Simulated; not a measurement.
# 1T-CaF2 monolayer in a perpendicular field

What dipole does a perpendicular field induce in the 1T-CaF2 monolayer, and does the gap follow? A positive field points along +c.

Method: plane-wave DFT, PBE-D3(BJ), built-in PAW (set soft_1); PAW set soft_1.

Most raw output is cut from this account.

## Step 1: Set-up

The cell holds 3 atoms: 2 F and 1 Ca. Its edges and angles: a = 3.580 Å, b = 3.580 Å, c = 34.638 Å, α = 90.0°, β = 90.0°, γ = 120.0°. Vacuum lies along c.

## Step 2: Relaxing the slab

The starting cell is a guess, so the in-plane lattice and the atoms are relaxed first, with the slab cut off from its images along the normal.

File input.yaml:

```yaml
crystal:
  lattice:
    - [3.58, 0.0, 0.0]
    - [-1.79, 3.1003709455, 0.0]
    - [0.0, 0.0, 34.6379452315]
  atoms:
    - { symbol: F, position: [0.6666666667, 0.3333333333, 0.4734691937] }
    - { symbol: Ca, position: [0.0, 0.0, 0.5] }
    - { symbol: F, position: [0.3333333333, 0.6666666667, 0.5265308063] }
  periodic: [true, true, false]
kpoints:
  mp_grid: { grid: [12, 12, 1] }
hamiltonian:
  xc: pbe
  dispersion: d3bj
  pseudopotentials: { kind: paw, paw: { folder: soft_1 } }
scf:
  occupations: { method: fermi_dirac, width: 0.05 }
  convergence: { dr2_threshold: 1.0e-09 }
relax:
  f_tol: 0.004
  max_steps: 90
  cell: {}
output:
  write_potential: true
  write_density: true
  volumetric_format: npy
```

On the command line:

```console
> dft run input.yaml --threads 2 --pin off --max-ram 3072MiB --backend cpu --events-out ev --progress --plain --runs-dir out
```

Run time: 22 s. Hardware: 2 threads of Intel Xeon Platinum 8259CL at 2.50GHz (Skylake/Cascade Lake), shared host; peak memory 0.81 GiB; 43 s of CPU time.

Step by step:

| step | energy less that of the first step (eV) | largest force component (eV/Å) | volume (Å³) |
| --- | --- | --- | --- |
| 1 | 0.0000 | 0.3077 | 384.46 |
| 2 | -0.0151 | 0.0332 | 383.95 |
| 3 | -0.0155 | 0.0021 | 385.53 |
| 4 | -0.0154 | 0.0052 | 386.85 |
| 5 | -0.0154 | 0.0001 | 387.09 |
| 6* | -0.0159 | 0.0001 | 387.09 |

Relaxation steps marked * repeat the geometry before them on a plane-wave basis chosen anew for their cell, so energy and pressure can jump there.

The run keeps the 12 symmetry operations that it works with, so distortions that break them were not tested.

| cell as run | before | after | change |
| --- | --- | --- | --- |
| a (Å) | 3.580 | 3.592 | +0.3 % |
| b (Å) | 3.580 | 3.592 | +0.3 % |

The atoms that moved most (Å, along periodic axes as changes of fractional coordinates times the final cell, across vacuum about the mean position):

| atom | dx | dy | dz | length |
| --- | --- | --- | --- | --- |
| F3 | 0.000 | 0.000 | 0.044 | 0.044 |
| F1 | 0.000 | 0.000 | -0.044 | 0.044 |

Final coordinates:

```cif
data_structure
_symmetry_space_group_name_H-M 'P 1'
_symmetry_Int_Tables_number 1
_cell_length_a 3.5922
_cell_length_b 3.5922
_cell_length_c 34.6379
_cell_angle_alpha 90.000
_cell_angle_beta 90.000
_cell_angle_gamma 120.000
_cell_volume 387.09
loop_
_atom_site_label
_atom_site_type_symbol
_atom_site_fract_x
_atom_site_fract_y
_atom_site_fract_z
_atom_site_occupancy
F1 F 0.66667 0.33333 0.47220 1
Ca2 Ca 0.00000 0.00000 0.50000 1
F3 F 0.33333 0.66667 0.52780 1
```

This step gave:

- gap on the k-mesh: 7.134 eV

The lattice constant a goes from 3.580 to 3.592 Å.

## Step 3: Single point, field 0

A sawtooth potential applies the field, turning back in the middle of the vacuum. With the dipole correction the typed value is the field outside the slab. The induced dipole is small, so the SCF threshold is tight.

The cell differs from the one that the last finished run ended in (c 34.638 → 19.926 Å).

File input.yaml:

```yaml
crystal:
  lattice:
    - [3.5922234264, 0.0, 0.0]
    - [-1.7961117132, 3.1109567433, 0.0]
    - [0.0, 0.0, 19.9260043141]
  atoms:
    - { symbol: F, position: [0.6666666667, 0.3333333333, 0.4516710856] }
    - { symbol: Ca, position: [0.0, 0.0, 0.5] }
    - { symbol: F, position: [0.3333333333, 0.6666666667, 0.5483289144] }
kpoints:
  mp_grid: { grid: [18, 18, 1] }
  band_path:
    path: [[0, 0, 0], [0.5, 0, 0], [0.33333333, 0.33333333, 0], [0, 0, 0]]
    npoints: 16
hamiltonian:
  xc: pbe
  dispersion: d3bj
  pseudopotentials: { kind: paw, paw: { folder: soft_1 } }
scf:
  occupations: { method: fermi_dirac, width: 0.02585 }
  convergence: { dr2_threshold: 1.0e-10 }
efield:
  axis: 3
  dipole_correction: true
  ramp_position: 0.97
  ramp_width: 0.06
  amplitude: 0
output:
  dos: { projected: true, e_range: [-6, 5] }
  write_potential: true
  write_density: true
  volumetric_format: npy
  elf: true
```

Wall time 11 s (2 threads); peak memory 0.71 GiB.

This step gave:

```
gap on the k-mesh                  : 7.135 eV
dipole along the normal            : -1.98e-6 e·Å
gap along the path                 : 7.135 eV
smallest direct gap along the path : 7.304 eV
ionisation energy, upper face      : 8.846 eV
electron affinity, upper face      : 1.712 eV
gap, the smaller of path and mesh  : 7.135 eV
```

Running mean over a fixed 2.5 Å (it still follows the layers) of the planar mean; the ramp of the sawtooth is left out. The electron's electrostatic potential energy less the Fermi level by z:

| z (Å) | electron's electrostatic potential energy less the Fermi level (eV) |
| --- | --- |
| 3.0 | 5.23 |
| 3.5 | 5.23 |
| 4.0 | 5.23 |
| 4.5 | 5.23 |
| 5.0 | 5.23 |
| 5.5 | 5.23 |
| 6.0 | 5.23 |
| 6.5 | 5.21 |
| 7.0 | 5.11 |
| 7.5 | 4.36 |
| 8.0 | 2.51 |
| 8.5 | 0.0188 |
| 9.0 | -2.83 |
| 9.5 | -5.13 |
| 10.0 | -6.10 |
| 10.5 | -4.84 |
| 11.0 | -2.43 |
| 11.5 | 0.427 |
| 12.0 | 2.83 |
| 12.5 | 4.55 |
| 13.0 | 5.14 |
| 13.5 | 5.21 |
| 14.0 | 5.23 |
| 14.5 | 5.23 |
| 15.0 | 5.23 |
| 15.5 | 5.23 |
| 16.0 | 5.23 |
| 16.5 | 5.23 |
| 17.0 | 5.23 |

The density of states has structure finer than the step of the table below, so its rows give means over 0.5 eV, whole bins alone (the curve runs from -6 to 5 eV). Peaks (eV: height): -4.90: 14.5, -4.76: 13.1, -4.68: 20.3, -4.04: 17.8, -3.63: 25.8.

The density of states by energy, zero at the Fermi level of the run, which the smearing sets inside the gap; means over each step:

| energy (eV) | density of states (states/eV a cell) |
| --- | --- |
| -5.5 | 0 |
| -5.0 | 4.90 |
| -4.5 | 6.62 |
| -4.0 | 8.68 |
| -3.5 | 3.58 |
| -3.0 | 0 |
| -2.5 | 0 |
| -2.0 | 0 |
| -1.5 | 0 |
| -1.0 | 0 |
| -0.5 | 0 |
| 0.0 | 0 |
| 0.5 | 0 |
| 1.0 | 0 |
| 1.5 | 0 |
| 2.0 | 0 |
| 2.5 | 0 |
| 3.0 | 0 |
| 3.5 | 0.163 |
| 4.0 | 0.428 |
| 4.5 | 0.808 |

Projected DOS per atom over height of the atomic layer and energy from the Fermi level. Layers: F Ca F from below.

Ten even steps from '0' (0.00 states/eV) to '9' (4.42 states/eV), each cell a mean:
```
000
000
000
000
000
000
000
000
000
000
000
000
000
000
000
000
000
909
505
909
101
000
```
Columns: height of the atomic layer (Å) from 9 to 10.9; rows upwards: energy from the Fermi level (eV) from -5.96 to 4.93.

Electronic bands along the path, in eV, zero at the Fermi level of the run, which the smearing sets inside the gap:

| point | band 9 | band 10 | band 11 | band 12 | band 13 | band 14 | band 15 | band 16 |
| --- | --- | --- | --- | --- | --- | --- | --- | --- |
| Γ | -4.78 | -3.80 | -3.79 | -3.79 | 3.52 | 4.56 | 5.28 | 5.81 |
| halfway | -4.69 | -4.05 | -3.95 | -3.64 | 4.55 | 5.08 | 5.63 | 6.18 |
| M | -4.37 | -4.22 | -3.86 | -3.76 | 5.05 | 5.42 | 6.68 | 6.76 |
| halfway | -4.42 | -4.16 | -3.85 | -3.79 | 5.24 | 5.43 | 6.22 | 6.91 |
| K | -4.68 | -3.92 | -3.89 | -3.89 | 5.42 | 5.68 | 5.68 | 7.19 |
| halfway | -4.66 | -4.05 | -4.01 | -3.62 | 4.79 | 5.17 | 5.84 | 6.06 |
| Γ | -4.78 | -3.80 | -3.79 | -3.79 | 3.52 | 4.56 | 5.28 | 5.81 |

Electrostatic potential energy in the ca plane at fractional y = 0.000, with atoms of Ca within 0.2 Å of it. With pseudopotentials it is smooth inside the atoms' cores, unlike the true potential.

Ten even steps from '0' (-31 eV) to '9' (2 eV), each cell a mean:
```
99999999999999999998740000589999999999999999
99999999999999999999863114789999999999999999
99999999999999999999987677899999999999999999
99999999999999999999999889999999999999999999
99999999999999999999999999999999999999999999
99999999999999999999998888999999999999999999
99999999999999999999876446889999999999999999
99999999999999999999850001689999999999999999
99999999999999999998730000478999999999999999
```
Columns run along c (16.0 Å, from fractional 0.07 to 0.88 of the cell; values clipped at the 3rd and 97th percentile), rows up along a (3.6 Å). Atoms in or near the plane, at fractional coordinates: Ca at (0.50, 0.00).

Valence density in the ca plane at fractional y = 0.000, with atoms of Ca within 0.2 Å of it. It is the smooth field of the valence electrons, not physical close to the nuclei.

Ten steps, logarithmic in the rise over the least value, from '0' (0.0 e/Å³) to '9' (6.2 e/Å³), each cell a mean:
```
00000000000000000000158997410000000000000000
00000000000000000000135775210000000000000000
00000000000000000001122332210000000000000000
00000000000000000001222222221000000000000000
00000000000000000001232222321000000000000000
00000000000000000001222222221000000000000000
00000000000000000000124553210000000000000000
00000000000000000000147886310000000000000000
00000000000000000000158998510000000000000000
```
Columns run along c (16.0 Å, from fractional 0.07 to 0.88 of the cell), rows up along a (3.6 Å). Atoms in or near the plane, at fractional coordinates: Ca at (0.50, 0.00).

ELF in the ca plane at fractional y = 0.000, with atoms of Ca within 0.2 Å of it. It is the smooth field of the valence electrons, not physical close to the nuclei.

Ten even steps from '0' (0.00) to '9' (0.85), each cell a mean:
```
00000000000000000000179999600000000000000000
00000000000000000000027986100000000000000000
00000000000000000011110110111000000000000000
00000000000000000023541002453100000000000000
00000000000000000124552003554200000000000000
00000000000000000013320001232100000000000000
00000000000000000000003552000000000000000000
00000000000000000000049998400000000000000000
00000000000000000000189999710000000000000000
```
Columns run along c (16.0 Å, from fractional 0.07 to 0.88 of the cell), rows up along a (3.6 Å). Atoms in or near the plane, at fractional coordinates: Ca at (0.50, 0.00).

The gap is 7.13 eV, with the valence edge 8.85 eV and the conduction edge 1.71 eV under the upper vacuum level.

## Step 4: Single point, field 0.1 V/Å

input.yaml: that of step 3 with these lines changed.

```diff
@@ -24,7 +24,6 @@
   dipole_correction: true
-  ramp_position: 0.97
-  ramp_width: 0.06
-  amplitude: 0
+  ramp_position: 0.9247
+  ramp_width: 0.1506
+  amplitude: 0.1
 output:
-  dos: { projected: true, e_range: [-6, 5] }
   write_potential: true
@@ -32,2 +31 @@
   volumetric_format: npy
-  elf: true
```

It took 11 s on 2 threads; peak memory 0.61 GiB; 21 s of CPU time.

The dipole is 0.0129 e·Å, and the gap 7.112 eV.

## Step 5: Single point, field -0.1 V/Å

input.yaml: that of step 4 with these lines changed.

```diff
@@ -26,3 +26,3 @@
   ramp_width: 0.1506
-  amplitude: 0.1
+  amplitude: -0.1
 output:
```

Elapsed: 11 s, on 2 threads; peak memory 0.61 GiB.

The dipole is -0.0129 e·Å, and the gap 7.112 eV.

## Step 6: Response, atoms held

This step: plane-wave DFT, PBE-D3(BJ), built-in PAW (set soft_1); response to a field along the normal, atoms held; PAW set soft_1.

The dipoles give the slope, and the difference of two potentials shows where the field is screened.

This step gave:

```yaml
equivalent_conductor_thickness_p_eps_0ae: 2.095 Å
distance_between_the_outer_atoms: 1.926 Å
```

Dipole of the cell against applied field:

| applied field (V/Å) | dipole of the cell (e·Å) |
| --- | --- |
| -0.1000 | -0.0129 |
| 0.0000 | -2.0e-6 |
| 0.1000 | 0.0129 |

Local field over the applied field, running mean. From the potentials at -0.1 and 0.1 V/Å; running mean over 2.5 Å. Table of local field over applied field by z:

| z (Å) | local field over applied field |
| --- | --- |
| 4.13 | 1.000 |
| 4.58 | 1.000 |
| 4.87 | 1.000 |
| 5.31 | 0.999 |
| 5.76 | 0.997 |
| 6.20 | 0.991 |
| 6.49 | 0.982 |
| 6.94 | 0.952 |
| 7.38 | 0.889 |
| 7.82 | 0.802 |
| 8.12 | 0.734 |
| 8.56 | 0.626 |
| 9.00 | 0.525 |
| 9.30 | 0.468 |
| 9.74 | 0.420 |
| 10.18 | 0.420 |
| 10.63 | 0.468 |
| 10.92 | 0.525 |
| 11.37 | 0.626 |
| 11.81 | 0.734 |
| 12.10 | 0.802 |
| 12.55 | 0.889 |
| 12.99 | 0.952 |
| 13.43 | 0.982 |
| 13.73 | 0.991 |
| 14.17 | 0.997 |
| 14.61 | 0.999 |
| 15.06 | 1.000 |
| 15.35 | 1.000 |
| 15.79 | 1.000 |

Electrons, planar mean, per unit field. Induced electron density against z:

| z (Å) | induced electron density (e/Å³ per V/Å) |
| --- | --- |
| 4.13 | 1.2e-7 |
| 4.43 | 2.6e-7 |
| 4.72 | 5.4e-7 |
| 5.02 | 1.3e-6 |
| 5.46 | 4.2e-6 |
| 5.76 | 9.7e-6 |
| 6.05 | 2.2e-5 |
| 6.35 | 4.8e-5 |
| 6.64 | 1.0e-4 |
| 6.94 | 2.1e-4 |
| 7.23 | 4.3e-4 |
| 7.53 | 8.2e-4 |
| 7.97 | 0.00187 |
| 8.27 | 0.00263 |
| 8.56 | 0.00217 |
| 8.86 | 7.0e-4 |
| 9.15 | 0.00173 |
| 9.45 | 6.3e-4 |
| 9.74 | -8.7e-5 |
| 10.18 | 8.7e-5 |
| 10.48 | -6.3e-4 |
| 10.77 | -0.00173 |
| 11.07 | -7.0e-4 |
| 11.37 | -0.00217 |
| 11.66 | -0.00263 |
| 11.96 | -0.00187 |
| 12.40 | -8.2e-4 |
| 12.69 | -4.3e-4 |
| 12.99 | -2.1e-4 |
| 13.28 | -1.0e-4 |
| 13.58 | -4.8e-5 |
| 13.87 | -2.2e-5 |
| 14.17 | -9.7e-6 |
| 14.46 | -4.2e-6 |
| 14.91 | -1.3e-6 |
| 15.20 | -5.4e-7 |
| 15.50 | -2.6e-7 |
| 15.79 | -1.2e-7 |

The smaller of the gaps on the path and on the k-mesh, counted as 0 under 0.03 eV; in a wide-gap layer a fall can come from a state in the tilted vacuum. Table of gap by applied field:

| applied field (V/Å) | gap (eV) |
| --- | --- |
| -0.1000 | 7.11 |
| 0.0000 | 7.13 |
| 0.1000 | 7.11 |

By hand: between -0.1 and 0.1 V/Å the dipole changes by 0.02588 e·Å, a slope of 0.1294 e·Å²/V. A perfect conductor of thickness t has p = ε₀AEt, so t = 180.95 × 0.1294 / 11.175 = 2.10 Å (e/ε₀ = 180.95 V·Å, A in Å²).

The induced dipole is that of a conductor 2.10 Å thick.

## Step 7: Results

* gap without field: 7.13 eV
* ionisation energy, upper face: 8.85 eV
* electron affinity, upper face: 1.71 eV
* equivalent conductor thickness, atoms held: 2.10 Å

The induced dipole equals that of a perfect conductor 2.10 Å thick, while the outer atoms lie 1.93 Å apart; an out-of-plane ε follows only once a thickness t is chosen, by 1 − 1/ε = 2.10 Å / t. The gap goes from 7.13 eV to 7.11 eV at -0.1 V/Å. Semilocal functionals give gaps that are too small, and excitons are not included.

[Logs are printed without paths, hosts, clocks, repeated set-up lines and the standing remarks that a program may print on its own settings, such as how far it seeks lower states.]

[Hosts, paths, dates, database ids (printed as entryN), source tags and the programs' standing remarks are cut or masked in the printed files.]

[Maps of the electrostatic potential energy from the program leave out the sawtooth potential of an applied field or a dipole correction, so their vacuum need not be flat; planar profiles and work functions include it.]
